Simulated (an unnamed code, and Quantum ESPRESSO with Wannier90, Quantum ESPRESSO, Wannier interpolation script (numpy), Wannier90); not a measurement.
# Do two codes agree on the Hall response of free-standing triangular Fe monolayer, spacing 2.394 A?

Aim: run one cell of free-standing triangular Fe monolayer, spacing 2.394 A through two programs and see how far the Hall conductivities agree.

Main program and level: unnamed code, and Quantum ESPRESSO with Wannier90; PBE, plane waves, spinors with spin–orbit coupling; Wannier interpolation.

## 1. Starting point

The cell holds 1 atom: 1 Fe. Cell: a = 2.394 Å, b = 2.394 Å, c = 14.000 Å, α = 90.0°, β = 90.0°, γ = 120.0°. model lattice. Vacuum lies along c.

 

## 2. Self-consistent run, the unnamed code

Without spin–orbit coupling the anomalous Hall conductivity of a collinear magnet vanishes, so the run uses two-component states. It also sets the energy scale for the windows of the Wannier step. With the coupling on, the direction of the moments lowers the symmetry and decides which components may be finite. A path through the zone is solved too, as a test for the model.

Starting order: parallel moments, majority spin along (0.00, 0.00, 1.00).

File input.yaml:

```yaml
crystal:
  lattice:
    - [2.394, 0.0, 0.0]
    - [-1.197, 2.073265, 0.0]
    - [0.0, 0.0, 14.0]
  atoms:
    - { symbol: Fe, position: [0.0, 0.0, 0.5], spin: 2.8, spin_axis: [0.0, 0.0, 1.0] }
kpoints:
  mp_grid: { grid: [10, 10, 1] }
  band_path:
    path:
      - [0.0, 0.0, 0.0]
      - [0.4999999834, 2.21e-08, 0.0]
      - [0.3333333223, 0.3333333665, 0.0]
      - [0.0, 0.0, 0.0]
    npoints: 15
scf:
  occupations: { method: fermi_dirac, width: 0.05 }
  n_extra_bands: 12
  max_iter: 120
hamiltonian:
  xc: pbe
  pseudopotentials: { kind: nc_fr }
magnetization:
  noncollinear: true
  spin_orbit: true
basis:
  ecutwfc: 980.0
output:
  write_bands: true
  eigenvalues: true
checkpoint:
  write: ck
```

The run is started by

```sh
dft run input.yaml --threads 2 --pin off --max-ram 6144MiB --backend cpu --events-out ev --progress --plain --runs-dir out
```

Numbers of over 12 decimals in the logs are rounded to 6 here.

The log of the run:

```text
Warning: basis.ecutwfc = 980 eV is below the records' recommended 1224.512381 eV, and the density's cutoff is lower with it unless basis.ecutrho_ratio is high enough to keep the records' density cutoff: compare with a run at a higher cutoff
scf.n_extra_bands = 12 over 16 filled bands (N_el = 16.0): the run solves 28 bands
Engine: dft, aarch64-unknown-linux-gnu
Pseudopotentials: kind: nc_fr
[...]
k-point 0: bands = [... 12 lower, -2.9879, -1.8342, -1.7568, -1.3322, -0.8905, -0.7284, -0.6265, -0.6172, ... 8 higher]
  k-point 1: bands = [... 12 lower, -2.8391, -2.4368, -1.8354, -1.1673, -0.8788, -0.8137, -0.4446, -0.0458, ... 8 higher]
  k-point 2: bands = [... 12 lower, -3.2300, -2.2859, -1.9448, -1.3236, -1.2492, -0.6482, 0.1774, 1.0306, ... 8 higher]
  k-point 13: bands = [... 12 lower, -2.6411, -1.9584, -1.3835, -1.3650, -0.6430, 0.8237, 5.2136, 6.2807, ... 8 higher]
[key lines of the parts left out:]
SCF converged after 14 iterations
Magnetization: |M| = 2.6118 μB,  M = (-0.0000, +0.0000, +2.6118) μB
Free energy (F): -3408.532828 eV
Fermi energy:    -0.894539 eV
```

Elapsed: 34 s, on 2 threads of Arm Neoverse V1, shared host; peak memory 0.6 GiB; 67 s of CPU time.

Numbers from this step:

```
Fermi energy  : -0.8945 eV
magnetization : 2.612 μB
```

The run ends ferromagnetic, in the typed pattern.

The cutoff lies under the one recommended for these potentials, to save time; total energies need not be converged at it.

## 3. The Wannier set

Hall sums need up to millions of k-points, far too many to solve directly. Wannier functions carry the Hamiltonian from a coarse mesh to any point. States in the frozen window are kept exactly on the mesh, and the wide outer window gives the s and p orbitals states to project on.

Trial orbitals: Fe 4s, Fe 4p and Fe 3d (18 spinor functions). The windows are counted from the Fermi energy of the run before: outer to 38.0 eV above it, frozen to 3.0 eV.

input.yaml, the sections that differ from step 2:

```yaml
kpoints:
  mp_grid: { grid: [10, 10, 1] }
checkpoint:
  read: ck
  post_process_only: true
output:
  wannier:
    kmesh: [7, 7, 1]
    projections:
      - { species: Fe, l: s, shell: 4 }
      - { species: Fe, l: p, shell: 4 }
      - { species: Fe, l: d, shell: 3 }
    seedname: w
    disentanglement: { window: [-7.21, 37.11], frozen_window: [-7.21, 2.11] }
# crystal, scf, hamiltonian, magnetization, basis: as in step 2
```

The log of the run:

```text
[...]
Fe: the file doesn't list 4p, so it is added from the neutral free atom
[...]
Crystal: 1 atoms, lattice volume = 69.488 Å³
Basis set: ecut = 980 eV, 4775 PW (Γ)
Bands: 28, of which v1, the nominal top of the filled ones, is band 16 counted from 1 (15 counted from 0)
Symmetry: 12 space group operations + 12 with time reversal
[...]
k-points: 14 of 100 (time reversal used)
[...]
--- Band table (eV; the first three rows and the last of 14) ---
  k-point 0: bands = [... 12 lower, -2.9879, -1.8342, -1.7568, -1.3322, -0.8905, -0.7284, -0.6265, -0.6172, ... 8 higher]
  k-point 1: bands = [... 12 lower, -2.8391, -2.4368, -1.8354, -1.1673, -0.8788, -0.8137, -0.4446, -0.0458, ... 8 higher]
  k-point 2: bands = [... 12 lower, -3.2300, -2.2859, -1.9448, -1.3236, -1.2492, -0.6482, 0.1774, 1.0306, ... 8 higher]
  k-point 13: bands = [... 12 lower, -2.6411, -1.9584, -1.3835, -1.3650, -0.6430, 0.8237, 5.2136, 6.2807, ... 8 higher]
[key lines of the parts left out:]
Magnetization: |M| = 2.6118 μB,  M = (+0.0000, +0.0000, +2.6118) μB
Free energy (F): -3408.532828 eV
Fermi energy:    -0.894539 eV
```

It took 2.1 min on 2 threads; peak memory 1.2 GiB.

The run wrote the overlaps, projections and energies for the next step.

## 4. Berry-phase sums

The Berry curvature peaks sharply where spin–orbit coupling splits states near the Fermi energy, so the sum is repeated on finer meshes, and a temperature smooths the occupation step.

A script picks the subspace from the projections, lowers the spread by a short descent, and takes spin and orbital operators from the orthonormalised projections. Pairs of states closer than 0.02 eV are damped in the spin and orbital sums (the key broadening serves the optics alone). Meshes are rounded to multiples of the Wannier mesh, and the results are averaged over the point group, which imposes its zeros and equalities. The tops of the windows are set anew from the energies on the Wannier mesh. The cell holds 14.0 Å along the normal, vacuum included. Logs give S/cm of that cell; tables and results give the sheet's conductance, and components with a current or field along the normal have no meaning. The axis is that of the majority spin, which the programs print as a positive magnetization.

File berry.in:

```
seed = w
model = projections
fermi_energy = -0.89454
temperature = 300
threads = 2
electrons = 8
moments = -0.000 0.000 2.530
meshes = 77 77 1  168 168 1  252 252 1
reduce_mesh = true
outer_window = -7.21 35.85
frozen_window = -7.21 2.11
subspace_iterations = 15
spread_steps = 150
start = atomic
broadening = 0.1
plane = -0.5 -0.5 -0.0  1 0 0  0 1 0
plane_points = 61
node_window = 0.2
node_mesh = 14
tight_binding_limit = true
bands_file = bands.tsv
path = 0 0 0  0.49999998 2.21e-08 0  0.33333332 0.33333337 0  0 0 0
check_window = 1.5
```

The run is started by

```sh
python berry.py berry.in
```

The log of the run:

```text
Wannier interpolation of Berry-phase quantities

 bands 94, functions 18, k-points 49 (7 7 1), neighbours 8
 states in the outer window: 60 to 85; frozen: 10 to 14
 subspace: Omega_I = 13.0441 A^2 after 15 iterations; least singular value of the projections 1.29e-11; spread descent 150 steps; share on the trial orbitals 0.9508
 total spread 21.1695 A^2
   n      centre (A)                     spread (A^2)
   1    0.0000    0.0000    7.0000     1.6952
   2    0.4825   -0.5885    7.0000     1.9003
   3    0.0000    0.0000    7.0000     2.1340
   4    0.0000    0.0000    7.0000     2.2749
   5    0.0000    0.0000    7.0000     2.1164
   6   -0.8407    0.0027    7.0000     1.8585
[...]
sums are averaged over 24 operations of the point group (12 with time reversal)
 Fermi level of the model for 8 electrons at 300 K: -0.8649 eV (+30 meV from the typed one)

 bands on the path within 1.5 eV of the Fermi level: miss against the run's own, r.m.s. 43.8 meV, largest 217 meV (455 levels)
 model ready after 5 s

 anomalous Hall conductivity at the Fermi level (S/cm)
   mesh            T = 0: yz          zx          xy    |  T: yz          zx          xy       seconds   points summed
   77   77    1          0.0         0.0      -208.3  |         0.0         0.0      -222.3       2.0      5929
  168  168    1          0.0         0.0      -156.6  |         0.0         0.0      -205.8       1.0      2989
  252  252    1          0.0         0.0      -169.7  |         0.0         0.0      -204.0       1.9      6223
 mesh 77 77 1: spin Hall z:xy x:yz y:zx      -7.7      -4.4       0.9; orbital     331.0    -267.1      20.1; Nernst   0.000   0.000  -0.233
 mesh 168 168 1: spin Hall z:xy x:yz y:zx       1.1      -4.5       1.9; orbital     395.3    -269.8      17.5; Nernst   0.000   0.000  -0.422
 mesh 252 252 1: spin Hall z:xy x:yz y:zx       0.8      -4.5       1.8; orbital     395.6    -269.5      17.3; Nernst   0.000   0.000  -0.440
 without the off-diagonal position elements, mesh 168 168 1, at T:         0.0         0.0      -210.0
 largest part removed by the averaging on the shifted mesh 77 77 1 (noise of model and mesh): ahc 0, shc 1, ohc 46

 at the Fermi level, T = 300 K: states below 8.000, density of states 1.431 /eV a cell
 anomalous Nernst conductivity yz zx xy (A/(m K)):     0.000     0.000    -0.440
 plasma energies xx yy zz (eV):    4.496    4.496    0.000
 spin moment of the model (muB):    0.000    0.000    2.677
 orbital moment about the atoms (muB):   0.0000   0.0000   0.0653
 spin Hall conductivity ((hbar/e) S/cm); rows current, columns field
   x         0.0        0.0        0.0
             0.0        0.0       -4.5
             0.0       -1.8        0.0
   y         0.0        0.0        4.5
             0.0        0.0        0.0
             1.8        0.0        0.0
   z         0.0        0.8        0.0
            -0.8        0.0        0.0
             0.0        0.0        0.0
 orbital (atom-centred) Hall conductivity ((hbar/e) S/cm); rows current, columns field
   x         0.0        0.0        0.0
             0.0        0.0     -269.5
             0.0      -17.3        0.0
   y         0.0        0.0      269.5
             0.0        0.0        0.0
            17.3        0.0        0.0
   z         0.0      395.6        0.0
          -395.6        0.0        0.0
             0.0        0.0        0.0
[...]
curvature map on 61 x 61 points: largest |Omega| x y z (A^2)        0.0        0.0      150.3

 touching points of neighbouring bands within 0.2 eV: 5 found (0 s; the search isn't exhaustive)
    k (fractional)              lower band  E-EF (eV)  Chern number
  -0.1302   0.0953   0.0000        9       0.025 line or unresolved
   0.3582  -0.0633   0.0000        8       0.002 line or unresolved
   0.0335  -0.0714   0.0000       10       0.200 line or unresolved
   0.0550   0.1077   0.0000        9      -0.115 line or unresolved
   0.0111  -0.1422   0.0000        9      -0.085 line or unresolved

 done after 12 s
```

Wall time 13 s (2 threads); peak memory 0.31 GiB; 18 s of CPU time.

Counting electrons on the dense mesh moves the Fermi energy by +30 meV from the typed one; the mesh and smearing of the self-consistent run and the miss of the model all enter. All sums of the script use the moved value.

The model follows the run's bands within 1.5 eV of the Fermi energy to 44 meV r.m.s. and 217 meV at worst, inside the 50 and 400 meV that were set as limits.

On the meshes from coarse to fine the Hall conductance at 300 K reads -0.803, -0.744 and -0.737 e²/h. The last step changes it by under 1 %, so at the Fermi energy the sum has settled for this model.

On the meshes from coarse to fine the spin Hall component z:xy at 300 K reads -0.028, 0.004 and 0.003 (hbar/e) e²/h. The value is small, and the last step changes it by about 0.001.

T = 300 K, mesh [252, 252, 1]. The anomalous Hall conductivity, xy by shift of the Fermi energy, zero at the neutral filling:

```
shift of the Fermi energy (eV)  anomalous Hall conductivity, xy (e²/h)
                         -1.50                                  -0.334
                         -1.35                                   -1.65
                         -1.20                                   -1.34
                         -1.05                                  -0.752
                         -0.95                                  -0.989
                         -0.80                                   0.098
                         -0.65                                   0.003
                         -0.50                                  -0.386
                         -0.35                                   -1.19
                         -0.20                                   -1.74
                         -0.05                                  -0.946
                          0.00                                  -0.737
                          0.05                                  -0.736
                          0.20                                  -0.029
                          0.35                                   0.134
                          0.50                                  -0.305
                          0.65                                  -0.261
                          0.80                                  -0.146
                          0.95                                  -0.106
                          1.05                                  -0.104
                          1.20                                    -0.3
                          1.35                                  -0.682
                          1.50                                   -1.24
```

T = 300 K, mesh [252, 252, 1]. Table of spin Hall conductivity, z:xy by shift of the Fermi energy, zero at the neutral filling:

```
shift of the Fermi energy (eV)  spin Hall conductivity, z:xy ((hbar/e) e²/h)
                         -1.50                                        -0.063
                         -1.35                                        -0.663
                         -1.20                                        -0.404
                         -1.05                                         0.125
                         -0.95                                         0.348
                         -0.80                                         0.366
                         -0.65                                         0.527
                         -0.50                                         0.209
                         -0.35                                         0.381
                         -0.20                                          0.14
                         -0.05                                        -0.073
                          0.00                                         0.003
                          0.05                                         0.063
                          0.20                                         0.164
                          0.35                                           0.3
                          0.50                                        -0.009
                          0.65                                        -0.027
                          0.80                                         0.008
                          0.95                                         0.014
                          1.05                                         0.011
                          1.20                                        -0.017
                          1.35                                        -0.204
                          1.50                                        -0.564
```

## 5. Self-consistent run, Quantum ESPRESSO

The second program starts from the same cell and the same pattern of moments (typed as fractions of the valence charge, somewhat larger).

Starting order: parallel moments, majority spin along (0.00, 0.00, 1.00).

File scf.in:

```
&control
  calculation = 'scf', prefix = 'w', outdir = './tmp', pseudo_dir = './pseudo'
/
&system
  ibrav = 0, nat = 1, ntyp = 1
  ecutwfc = 77
  occupations = 'smearing', smearing = 'gauss', degauss = 0.009996
  nbnd = 29
  noncolin = .true., lspinorb = .true.
  starting_magnetization(1) = 0.262, angle1(1) = 0.0000, angle2(1) = 0.0000
/
&electrons
  conv_thr = 1e-09, mixing_beta = 0.7, mixing_mode = 'plain', electron_maxstep = 100
/
CELL_PARAMETERS angstrom
 2.39400000 0.00000000 0.00000000
 -1.19700000 2.07326500 0.00000000
 0.00000000 0.00000000 14.00000000
ATOMIC_SPECIES
 Fe 1.0 Fe.upf
ATOMIC_POSITIONS crystal
 Fe 0.00000000 0.00000000 0.50000000
K_POINTS automatic
 10 10 1 0 0 0
```

The run is started by

```sh
OMP_NUM_THREADS=1 mpirun -n 2 pw.x -nk 2 -in scf.in > scf.out
```

The log of the run:

```text
[excerpt: banner, timings and solver notes left out]
Program PWSCF v.7.5 starts
     bravais-lattice index     =            0
     lattice parameter (alat)  =       4.5240  a.u.
     unit-cell volume          =     468.9252 (a.u.)^3
     number of atoms/cell      =            1
     number of atomic types    =            1
     number of electrons       =        16.00
     number of Kohn-Sham states=           29
[...]
Called by *egterg:
     Called by h_psi:
     General routines
     Parallel routines
=------------------------------------------------------------------------------=
   JOB DONE.
=------------------------------------------------------------------------------=
=------------------------------------------------------------------------------=
   JOB DONE.
=------------------------------------------------------------------------------=
[key lines of the parts left out:]
total magnetization       =     0.00    -0.00     2.61 Bohr mag/cell
!    total energy              =    -250.53194173 Ry
the Fermi energy is    -0.9006 ev
convergence has been achieved in  12 iterations
```

Read from the output:

```yaml
fermi_energy: -0.9006 eV
magnetization: 0, 0, 2.61 μB
absolute_magnetization: 2.71 μB
```

The run ends ferromagnetic, in the typed pattern.

## 6. States on the Wannier mesh

This interface needs every point of a uniform mesh, without symmetry, and many empty states for the outer window.

File nscf.in:

```
&control
  calculation = 'nscf', prefix = 'w', outdir = './tmp', pseudo_dir = './pseudo', verbosity = 'low'
/
&system
  ibrav = 0, nat = 1, ntyp = 1
  ecutwfc = 77
  occupations = 'smearing', smearing = 'gauss', degauss = 0.009996
  nbnd = 89
  noncolin = .true., lspinorb = .true.
  starting_magnetization(1) = 0.262, angle1(1) = 0.0000, angle2(1) = 0.0000
  nosym = .true., noinv = .true.
/
&electrons
  conv_thr = 1e-09, mixing_beta = 0.7, mixing_mode = 'plain', electron_maxstep = 100, diago_full_acc = .true.
/
CELL_PARAMETERS angstrom
 2.39400000 0.00000000 0.00000000
 -1.19700000 2.07326500 0.00000000
 0.00000000 0.00000000 14.00000000
ATOMIC_SPECIES
 Fe 1.0 Fe.upf
ATOMIC_POSITIONS crystal
 Fe 0.00000000 0.00000000 0.50000000
K_POINTS crystal
49
 0.0000000000 0.0000000000 0.0000000000 0.02040816
 0.0000000000 0.1428571429 0.0000000000 0.02040816
 0.0000000000 0.2857142857 0.0000000000 0.02040816
 ... (the rest of the uniform mesh)
```

The run is started by

```sh
OMP_NUM_THREADS=1 mpirun -n 2 pw.x -nk 2 -in nscf.in > nscf.out
```

The log of the run:

```text
[excerpt: banner, timings and solver notes left out]
[banner, memory and clock lines left out]
     bravais-lattice index     =            0
     lattice parameter (alat)  =       4.5240  a.u.
     unit-cell volume          =     468.9252 (a.u.)^3
     number of atoms/cell      =            1
     number of atomic types    =            1
     number of electrons       =        16.00
     number of Kohn-Sham states=           89
     kinetic-energy cutoff     =      77.0000  Ry
     charge density cutoff     =     308.0000  Ry
[...]
26.6638  26.6752  27.0117  27.1272  29.3651  29.4694  29.6373  29.6879
    29.8148  29.9050  29.9285  29.9947  30.3165  30.3994  30.6586  30.9350
    31.0732  31.3544  33.7029  34.1424  34.4774  34.5369  34.6542  34.9769
    35.1663  35.2167  35.4818  35.7407  36.5982  36.9700  36.9875  37.1579
    39.6952
     the Fermi energy is    -0.9617 ev
     (compare with:    -0.9006 eV, computed in scf)
     XML data file, pseudopotentials, collected wavefunctions
```

(Continued in part 2 of 2.)

[Logs and program files are shortened in this print: banners, set-up blocks, solver, clock and traceback lines can be left out without a mark of their own.]

[Logs are printed without paths, hosts, clocks, repeated set-up lines and the standing remarks that a program may print on its own settings, such as how far it seeks lower states.]

[Hosts, paths, dates, database ids (printed as entryN), source tags and the programs' standing remarks are cut or masked in the printed files.]

[Where a cell is said to come from a database of computed structures, the database is the Materials Project.]

[Lattice constants of own cells that a recipe calls measured were typed without a cited source.]
